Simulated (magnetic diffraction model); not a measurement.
**VP2Se6 below its ordering temperature**

Space group P1 (no. 1), a = 7.1700 Å, b = 7.2460 Å, c = 11.9969 Å, α = 101.04°, β = 100.34°, γ = 110.23°.

| site | atom | x | y | z |
| --- | --- | --- | --- | --- |
| 1a | Se | 0.9174 | 0.4597 | 0.3542 |
| 1a | Se | 0.4330 | 0.8800 | 0.3551 |
| 1a | Se | 0.1016 | 0.6510 | 0.7311 |
| 1a | Se | 0.6348 | 0.0666 | 0.7270 |
| 1a | Se | 0.3219 | 0.3818 | 0.2332 |
| 1a | Se | 0.9041 | 0.8442 | 0.2317 |
| 1a | Se | 0.8241 | 0.2752 | 0.0334 |
| 1a | Se | 0.2172 | 0.7616 | 0.0376 |
| 1a | Se | 0.0133 | 0.9696 | 0.5397 |
| 1a | Se | 0.5233 | 0.5611 | 0.5362 |
| 1a | Se | 0.7171 | 0.6632 | 0.8550 |
| 1a | Se | 0.1355 | 0.1931 | 0.8562 |
| 1a | V | 0.1022 | 0.6020 | 0.1998 |
| 1a | V | 0.8551 | 0.8544 | 0.7041 |
| 1a | P | 0.8499 | 0.7348 | 0.3803 |
| 1a | P | 0.9810 | 0.6127 | 0.8795 |
| 1a | P | 0.8974 | 0.2700 | 0.8779 |
| 1a | P | 0.5221 | 0.6478 | 3/8 |

The compound is invented for this exercise: a known structure type with other elements, its cell scaled to their sizes and not relaxed.

Only V is taken to order (form factors of V2+); orders and moment sizes are assumed, and not adapted to the symmetry. Radiation: neutrons of λ = 4.2 Å, 5° to 50°; isotropic B of 0.56 Å² (Se), 0.56 Å² (V) and 0.74 Å² (P). Simulated constant-wavelength pattern: nuclear and magnetic terms add, the magnetic one as |2.695 fm × Σ f S⊥ exp(2πi Q·r) exp(−B s²)|², summed over all Q at one angle with the factor 1/(sin²θ cos θ). For collinear order S is the moment m, which repeats by lattice and centring translations R with the sign exp(−2πi k·R). Free-ion form factors, Sears's scattering lengths of 1992, no absorption; a label names one of the reflections at its angle. The strongest nuclear line in the range is 100, and lines under 0.2 are left out.

Above the ordering temperature:

```tsv
2θ (°)	index	I
37.48	(0 1 0)	61.3
37.77	(0 1 -1)	58.8
37.80	(1 0 0)	60.6
38.22	(1 0 -1)	63.3
41.61	(1 -1 0)	0.3
43.45	(0 0 2)	100.0
47.12	(1 -1 1)	37.3
47.33	(-1 1 1)	35.4
48.72	(0 1 1)	13.6
48.88	(1 0 1)	15.7
49.44	(0 1 -2)	14.5
49.90	(1 0 -2)	14.6
```

Below it (cell unchanged):

```
2θ (°)      I
 18.64    4.2
 24.35   24.2
 32.11   17.2
 34.60   15.0
 37.48   61.3
 37.77   58.8
 37.80   60.6
 38.01    2.3
 38.22   63.3
 41.61    0.3
 42.48    2.0
 43.45  100.0
 43.84    1.5
 46.52    0.6
 47.12   37.3
 47.33   35.4
 48.72   13.6
 48.76    0.2
 48.88   15.7
 49.44   14.5
 49.90   14.6
```

**Question.** Find the propagation vector, then choose among these models:
A. collinear moments along [110], 2.35 μB on V; signs + at (0.1022, 0.6020, 0.1998), − at (0.8551, 0.8544, 0.7041)
B. collinear moments along [110], 2.35 μB on V; signs + at (0.1022, 0.6020, 0.1998), + at (0.8551, 0.8544, 0.7041)
C. collinear moments along [111], 2.35 μB on V; signs + at (0.1022, 0.6020, 0.1998), − at (0.8551, 0.8544, 0.7041)
D. collinear moments along [111], 2.35 μB on V; signs + at (0.1022, 0.6020, 0.1998), + at (0.8551, 0.8544, 0.7041)

The new lines index as (1/2 0 0) at 18.64°, (1/2 0 -1) at 24.35°, (1/2 0 1) at 32.11° and (1/2 -1 0) at 34.60°, that is as H ± k with k = (1/2 0 0). Half indices mean that the moments reverse under translations with k·R a half-integer, and the magnetic cell has twice the primitive volume.

Magnetic intensity, observed (below minus above) and for each model:

| 2θ (°) | index | observed | A | B | C | D |
| --- | --- | --- | --- | --- | --- | --- |
| 18.64 | (1/2 0 0) | 4.2 | 25.4 | 4.2 | 47.7 | 8.0 |
| 24.35 | (1/2 0 -1) | 24.2 | 4.4 | 24.2 | 5.7 | 31.6 |
| 32.11 | (1/2 0 1) | 17.2 | 2.6 | 17.2 | 0.4 | 2.6 |
| 34.60 | (1/2 -1 0) | 15.0 | 2.5 | 15.0 | 2.8 | 16.8 |
| 38.01 | (1/2 -1 1) | 2.3 | 12.6 | 2.3 | 13.8 | 2.5 |
| 42.48 | (1/2 0 -2) | 2.0 | 10.1 | 2.0 | 5.6 | 1.1 |
| 43.84 | (-1/2 1 1) | 1.5 | 9.8 | 1.5 | 5.8 | 0.9 |
| 46.52 | (1/2 1 -1) | 0.6 | <0.2 | 0.6 | 1.6 | 9.2 |

Model B matches.

The structure used: k = (1/2 0 0), collinear moments along [110], 2.35 μB on V; signs + at (0.1022, 0.6020, 0.1998), + at (0.8551, 0.8544, 0.7041).

[Logs are printed without paths, hosts, clocks, repeated set-up lines and the standing remarks that a program may print on its own settings, such as how far it seeks lower states.]
